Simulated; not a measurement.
# SiC/Be2C/MgB2: a contact from a semiconductor to a metal, part 5 of 5

Wanted: barrier heights, local density of states and T(E) for SiC/Be2C/MgB2. The semiconductor is SiC zinc blende(111), undoped, with its far face capped by hydrogen, and the metal is MgB2 AlB2(0001), with Be2C fluorite(111) between them (whole trilayers). After relaxation the nearest pair at the metal is Mg–Be at 2.72 Å, at a slant. The common net has a side of 3.097 Å, which strains the semiconductor by +0.0 %, the layer between by +1.1 % and the metal by +0.9 %, against typed lattice constants near PBE's. The first steps treat the bulk crystals alone.

PBE DFT, plane waves, PAW files (the session's first sound run).

So far. Step 7 (The contact's transmission, atomic planes in the …): The semiconductor's channels close between -1.00 and +0.40 eV. In the worse lead the potential repeats within 101 meV, which the program flags as too much for a lead, so the metal lead, which has this step, is on the short side. At one or more of this run's solves the program warned of density in the dipole ramp over its bound, where dipole, forces and levels can be off.

## 9. The same cell, other settings: scf.eigensolver.kind = "davidson"

This step: PBE DFT, plane waves, PAW files; ballistic transmission by layer matching between semi-infinite leads; changed: scf.eigensolver.kind = "davidson".

System of this step: SiC/Be2C/MgB2. The cell holds 39 atoms: 9 C, 7 Si, 4 Be, 6 Mg, 12 B and 1 H. Cell: a = 3.097 Å, b = 3.097 Å, c = 57.977 Å, α = 90.0°, β = 90.0°, γ = 120.0°. Regions: left electrode, 14 atoms (7 C and 7 Si); barrier, 6 atoms (4 Be and 2 C); right electrode, 18 atoms (6 Mg and 12 B). Vacuum lies along c.

It is meant to test whether the numerical route changes the result or only the time. Where the input is shown as a difference, that is against the step before, not the twin.

The input, input.yaml:

```yaml
crystal:
  lattice:
    - [3.097, 0.0, 0.0]
    - [-1.5485, 2.6820806755, 0.0]
    - [0.0, 0.0, 57.9771752106]
  atoms:
    - { symbol: C, position: [0.66666667, 0.33333333, 0.1397101527] }
    - { symbol: Si, position: [0.0, 0.0, 0.15061288] }
    - { symbol: C, position: [0.0, 0.0, 0.183325117] }
    - { symbol: Si, position: [0.33333333, 0.66666667, 0.1942278444] }
    - { symbol: C, position: [0.33333333, 0.66666667, 0.2269400814] }
    - { symbol: Si, position: [0.66666667, 0.33333333, 0.2378428088] }
    - { symbol: C, position: [0.66666667, 0.33333333, 0.2705550458] }
    - { symbol: Si, position: [0.0, 0.0, 0.2814577731] }
    - { symbol: C, position: [0.0, 0.0, 0.3141700101] }
    - { symbol: Si, position: [0.33333333, 0.66666667, 0.3250727375] }
    - { symbol: C, position: [0.33333333, 0.66666667, 0.3577849745] }
    - { symbol: Si, position: [0.66666667, 0.33333333, 0.3686877019] }
    - { symbol: C, position: [0.66666667, 0.33333333, 0.401493298] }
    - { symbol: Si, position: [0.0, 0.0, 0.4121217919] }
    - { symbol: Be, position: [0.33333333, 0.66666667, 0.4519216079] }
    - { symbol: C, position: [0.66666667, 0.33333333, 0.4629103479] }
    - { symbol: Be, position: [0.0, 0.0, 0.4715822639] }
    - { symbol: Be, position: [0.66666667, 0.33333333, 0.4945209841] }
    - { symbol: C, position: [0.0, 0.0, 0.5066970465] }
    - { symbol: Be, position: [0.33333333, 0.66666667, 0.51382955] }
    - { symbol: Mg, position: [0.66666667, 0.33333333, 0.5490989221] }
    - { symbol: B, position: [0.0, 0.0, 0.5768190474] }
    - { symbol: B, position: [0.33333333, 0.66666667, 0.5759894968] }
    - { symbol: Mg, position: [0.66666667, 0.33333333, 0.6065358061] }
    - { symbol: B, position: [0.0, 0.0, 0.6368388089] }
    - { symbol: B, position: [0.33333333, 0.66666667, 0.6368388089] }
    - { symbol: Mg, position: [0.66666667, 0.33333333, 0.6671418116] }
    - { symbol: B, position: [0.0, 0.0, 0.6974448144] }
    - { symbol: B, position: [0.33333333, 0.66666667, 0.6974448144] }
    - { symbol: Mg, position: [0.66666667, 0.33333333, 0.7277478172] }
    - { symbol: B, position: [0.0, 0.0, 0.7580508199] }
    - { symbol: B, position: [0.33333333, 0.66666667, 0.7580508199] }
    - { symbol: Mg, position: [0.66666667, 0.33333333, 0.7883538227] }
    - { symbol: B, position: [0.0, 0.0, 0.8186568255] }
    - { symbol: B, position: [0.33333333, 0.66666667, 0.8186568255] }
    - { symbol: Mg, position: [0.66666667, 0.33333333, 0.8489598283] }
    - { symbol: B, position: [0.0, 0.0, 0.879262831] }
    - { symbol: B, position: [0.33333333, 0.66666667, 0.879262831] }
    - { symbol: H, position: [0.66666667, 0.33333333, 0.120737169] }
kpoints:
  mp_grid: { grid: [12, 12, 1] }
scf:
  occupations: { method: fermi_dirac, width: 0.1 }
  max_iter: 150
  eigensolver: { kind: davidson }
hamiltonian:
  xc: pbe
efield:
  axis: 3
  dipole_correction: true
output:
  transmission:
    kmesh: [18, 18]
    e_range: [-2.5, 2.5]
    de: 0.05
    leads: [[5, 7], [29, 32]]
  dos: { projected: true, e_range: [-6, 5], de: 0.05 }
  write_potential: true
  write_density: true
  volumetric_format: npy
```

The run is started by

```bash
$ dft run input.yaml --threads 4 --pin off --max-ram 16384MiB --backend cpu --events-out ev --progress --plain --runs-dir out
```

Numbers of over 12 decimals in the logs are rounded to 6 here.

Output:

```text
[...]
Crystal: 39 atoms, lattice volume = 481.582 Å³
Basis set: ecut = 420 eV, 9361 PW (Γ)
Bands: 124, of which v1, the nominal top of the filled ones, is band 85 counted from 1 (84 counted from 0)
Symmetry: 6 space group operations
[...]
k-points: 19 of 144 (time reversal used)
[...]
SCF iter   1: F=—  HF=-20512.349481 eV  |F-HF|=—  |Δ(HF+E_count)|=         —  Δρ=6.18e-3  dr2=3.36e1  ethr=1.77e-3  p=-0.208 e·Å  D=-7.83e-2 V/Å  ΔV_dip=4.54 eV  dr2_dipole=3.87e1  V_vac-E_F(+/−)=6.25/1.71 eV  ⟨swp⟩=12.3  Hψ=14089  notcnv=0  reapply=6
[...]
SCF iter  14: F=-20512.126858 eV  HF=-20512.126858 eV  |F-HF|=2.41e-8  |Δ(HF+E_count)|=   1.64e-8  Δρ=1.90e-6  dr2=2.76e-8  ethr=9.10e-11  p=-0.121 e·Å  D=-4.55e-2 V/Å  ΔV_dip=2.64 eV  dr2_dipole=8.34e-9  V_vac-E_F(+/−)=5.89/3.25 eV  ⟨swp⟩=3.2  Hψ=4190  notcnv=0  defer=5
the search or the solves at the SCF's close seem to have found levels that the self-consistency loop had missed (the run counts 5). By its estimate they hold under 1e-12 electrons; where the run keeps them, the occupations were computed again with them
[...]
SCF 1 converged in 14 iterations: F = -20512.126858 eV  dr2 = 2.76e-8
[...]
transmission: 174 of 1739 steps passed
transmission: 350 of 1739 steps passed
[...]
transmission: 1739 of 1739 steps passed
[...]
SCF converged after 14 iterations
Free energy (F): -20512.126858 eV
[...]
Internal energy: -20511.916164 eV  (E = F + TS)
E sigma→0 (E₀):  -20512.021511 eV
Entropy (-TS):   -0.210693 eV (-5.402 meV/atom)
Fermi energy:    6.260395 eV
Dipole field:    D = -0.045560 V/Å  (p = -0.121254 e·Å, saw-weighted, corrected)
Work function:   Φ+ = 5.8884 eV (in doubt: plateau slope 1.4e-2 eV/Å)   Φ− = 3.2483 eV
[...]
--- Band table (eV; the first three rows and the last of 19) ---
  k-point 0: bands = [... 81 lower, 6.9467, 6.9467, 7.5215, 7.5215, 7.6610, 8.7260, 8.8183, 9.9952, ... 35 higher]
  k-point 1: bands = [... 81 lower, 6.5442, 6.6546, 6.9909, 7.2653, 7.6346, 8.8090, 8.9410, 10.0514, ... 35 higher]
  k-point 2: bands = [... 81 lower, 5.9109, 6.0155, 6.3494, 6.6873, 7.4960, 9.0780, 9.2896, 10.0915, ... 35 higher]
  k-point 18: bands = [... 81 lower, 4.8473, 5.3727, 5.5936, 6.1555, 6.2340, 6.5291, 7.0408, 7.4494, ... 35 higher]
--- Transmission ---
  basis      : 73 plane waves across, 47 finite elements along
  points     : 37, standing for a mesh of 18 x 18
[...]
channels       : 0.000000e0 a spin
[...]
slowest decay  : 0.1653 /Å at (0.5000, 0.0000)
[...]
channels       : 7.901235e-1 a spin
[...]
slowest decay  : 0.1138 /Å at (0.3333, 0.1111)
  junction   : crystal 0 to crystal 1, 16.95 to 41.89 Å
    transmission   : 0.000000e0 a spin
[...]
```

Wall time 2.3 min (4 threads of Arm Neoverse V2, shared host); peak memory 2.1 GiB.

This step gave:

| Quantity | Value |
| --- | --- |
| free energy | -20512.1269 eV |
| Fermi energy | 6.260 eV |
| potential step in the lower lead | 7.6 meV |
| potential step in the upper lead | 62 meV |

One spin. The transmission, zone mean by energy, zero at the Fermi level:

| energy (eV) | transmission, zone mean |
| --- | --- |
| -2.50 | 0.366 |
| -2.35 | 0.374 |
| -2.25 | 0.357 |
| -2.10 | 0.300 |
| -1.95 | 0.152 |
| -1.80 | 0.0506 |
| -1.70 | 0.0243 |
| -1.55 | 0.00389 |
| -1.40 | 6.6e-5 |
| -1.30 | 2.4e-6 |
| -1.15 | 1.2e-5 |
| -1.00 | 0 |
| -0.90 | 0 |
| -0.75 | 0 |
| -0.60 | 0 |
| -0.45 | 0 |
| -0.35 | 0 |
| -0.20 | 0 |
| -0.05 | 0 |
| 0.00 | 0 |
| 0.05 | 0 |
| 0.20 | 0 |
| 0.35 | 0 |
| 0.45 | 6.0e-4 |
| 0.60 | 0.00331 |
| 0.75 | 0.00920 |
| 0.90 | 0.0149 |
| 1.00 | 0.0195 |
| 1.15 | 0.0236 |
| 1.30 | 0.0259 |
| 1.40 | 0.0261 |
| 1.55 | 0.0252 |
| 1.70 | 0.0231 |
| 1.80 | 0.0217 |
| 1.95 | 0.0207 |
| 2.10 | 0.0287 |
| 2.25 | 0.0311 |
| 2.35 | 0.0361 |
| 2.50 | 0.0632 |

One spin. Open channels, zone mean against energy, zero at the Fermi level:

| energy (eV) | lower lead | upper lead |
| --- | --- | --- |
| -2.50 | 1.52 | 1.01 |
| -2.35 | 1.37 | 1.03 |
| -2.25 | 1.35 | 1.03 |
| -2.10 | 1.21 | 1.02 |
| -1.95 | 0.972 | 1.01 |
| -1.80 | 0.75 | 0.966 |
| -1.70 | 0.657 | 0.910 |
| -1.55 | 0.509 | 0.855 |
| -1.40 | 0.435 | 0.781 |
| -1.30 | 0.306 | 0.799 |
| -1.15 | 0.157 | 0.827 |
| -1.00 | 0.0648 | 0.827 |
| -0.90 | 0 | 0.846 |
| -0.75 | 0 | 0.920 |
| -0.60 | 0 | 0.790 |
| -0.45 | 0 | 0.827 |
| -0.35 | 0 | 0.864 |
| -0.20 | 0 | 0.827 |
| -0.05 | 0 | 0.790 |
| 0.00 | 0 | 0.790 |
| 0.05 | 0 | 0.772 |
| 0.20 | 0 | 0.753 |
| 0.35 | 0 | 0.651 |
| 0.45 | 0.00926 | 0.657 |
| 0.60 | 0.0278 | 0.639 |
| 0.75 | 0.0648 | 0.596 |
| 0.90 | 0.120 | 0.596 |
| 1.00 | 0.120 | 0.577 |
| 1.15 | 0.176 | 0.577 |
| 1.30 | 0.176 | 0.596 |
| 1.40 | 0.213 | 0.596 |
| 1.55 | 0.306 | 0.596 |
| 1.70 | 0.306 | 0.633 |
| 1.80 | 0.343 | 0.636 |
| 1.95 | 0.361 | 0.698 |
| 2.10 | 0.472 | 0.716 |
| 2.25 | 0.528 | 0.772 |
| 2.35 | 0.528 | 0.772 |
| 2.50 | 0.602 | 0.827 |

Projected DOS an atom over height of the atomic layer and energy from the Fermi level. Layers: H C Si C Si C Si C Si C Si C Si C Si Be C Be Be BeC Mg B2 Mg B2 Mg B2 Mg B2 Mg B2 Mg B2; projections on atoms miss part of the total, and the computed bands can run out at the top of the range; a column is the mean of 2 neighbouring layers, the last of those left over.

Ten even steps from '0' (0.000 states/eV) to '9' (0.654 states/eV), each cell a mean:
```
2544444211322121
3544444201222221
2345444200112122
2222222200311111
1222222200112211
0111112300111101
0011111100100100
0000000111211111
0000000001311113
0000001300212222
0000001710323223
0000000410333334
2112110020343325
3455443041333333
5788776182444454
5887886292434333
4978787262433332
4878888253433332
5787778264333332
5565566264322231
5455556242322222
6455555253222222
```
Columns: height of the atomic layer (Å) from 7.55 to 50.1 (not evenly spaced); rows upwards: energy from the Fermi level (eV) from -6 to 5.

The mean transmission between -2.50 and +2.50 eV is 0.0493 against 0.0493 in the twin: no change within 1 %. At one or more of this run's solves the program warned of density in the dipole ramp over its bound, where dipole, forces and levels can be off.

## 10. Summary of results

```yaml
valence_edge_of_the_semiconductor_lead_against_the_fermi_level_6_planes: -1.00 eV
conduction_edge_of_the_semiconductor_lead_against_the_fermi_level_6_planes: +0.45 eV
valence_edge_of_the_semiconductor_lead_against_the_fermi_level_9_planes: -1.00 eV
conduction_edge_of_the_semiconductor_lead_against_the_fermi_level_9_planes: +0.40 eV
valence_edge_of_the_semiconductor_lead_against_the_fermi_level_12_planes: -1.00 eV
conduction_edge_of_the_semiconductor_lead_against_the_fermi_level_12_planes: +0.40 eV
```

In words: The metal's Fermi level lies in the gap of the semiconductor, 0.45 eV under the first conduction channel and 1.00 eV over the last valence one, as read in the lead, away from the contact; bands can bend on the way there. The edges are read from the typed mesh and energy grid, to 0.05 eV at best. Adding 6 atomic planes to the layer under the metal moves the conduction edge by -0.05 eV, about one grid step or less. The semiconductor is undoped and only a few nanometres thick, with its far face capped by hydrogen. A semilocal functional narrows gaps, and the two barriers add up to the gap, so their sum is too small. No spin-orbit coupling, phonons, disorder or image charges enter; the interfaces are ordered, one cell wide and lattice-matched by strain. Semilocal gaps are too small, which can bring a band edge of the barrier nearer to the Fermi level than it is.

[Logs are printed without paths, hosts, clocks, repeated set-up lines and the standing remarks that a program may print on its own settings, such as how far it seeks lower states.]

[Hosts, paths, dates, database ids (printed as entryN), source tags and the programs' standing remarks are cut or masked in the printed files.]
